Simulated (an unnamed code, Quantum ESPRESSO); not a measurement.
# 1T-SnSSe, 1 layer: the gap along the path at a withheld member of a series

Method. Quantum ESPRESSO 7.5, PBE, GBRV ultrasoft. Cell and atoms are first relaxed; each strained cell is then held and the atoms relax in it. A periodic run with 15 Å of vacuum in the starting cell and a dipole correction gives the vacuum levels, and bands follow along a path. The bands are repeated with spin-orbit coupling and fully relativistic files. The series steps biaxial strain.

| biaxial strain | gap along the path (eV) |
| --- | --- |
| -4 % | 0.623 |
| -3 % | 0.706 |
| -1 % | 0.853 |
| 0 % | 0.917 |
| 1 % | 0.981 |
| 2 % | 1.035 |
| 3 % | 1.082 |
| 4 % | 1.118 |

To predict: What is the gap along the path at −2 %?

**Worked estimate.** The rows at -3 % and -1 % give a slope of (0.853 − (0.706))/(−1 − (−3)) = 0.0735, so a straight line gives 0.779 eV. A parabola through these and the row at -4 % gives 0.783 eV.

**Check.** 0.782 eV. The line misses by −0.003 and the parabola by +0.001 eV. Both misses are under 5 % of the step from the nearer row.

**Limits.** Semilocal gaps are too small; the 1×1 cell can't ripple over many cells under compression as a free sheet would. These values are without spin-orbit coupling.

Wall times in the study that this comes from, which may hold more runs than are used here (SnSeS, 3 atoms), all on 4 MPI ranks of Arm Neoverse N1, shared host:

| program | run | level | k-mesh | cutoff | runs | wall time |
| --- | --- | --- | --- | --- | --- | --- |
| Quantum ESPRESSO's pw.x | relaxation of atoms | PBE | 12×12×1 | 50 Ry | 9 | 51 s to 4.7 min each |
| Quantum ESPRESSO's pw.x | SCF | PBE | 12×12×1 | 40 Ry | 9 | 90 s to 1.9 min each |
| Quantum ESPRESSO's pp.x | post-processing | PBE | – | – | 9 | 1.4 to 1.5 s each |
| Quantum ESPRESSO's pw.x | bands at fixed density | PBE | – | 40 Ry | 9 | 49 to 54 s each |
| Quantum ESPRESSO's pw.x | SCF | PBE, spin-orbit | 6×6×1 | 78 Ry | 9 | 80 s to 1.9 min each |
| Quantum ESPRESSO's pw.x | bands at fixed density | PBE, spin-orbit | – | 78 Ry | 9 | 3.5 to 5.1 min each |

Each time is that of one step. Some steps read the files of earlier runs, which need not all be listed here.
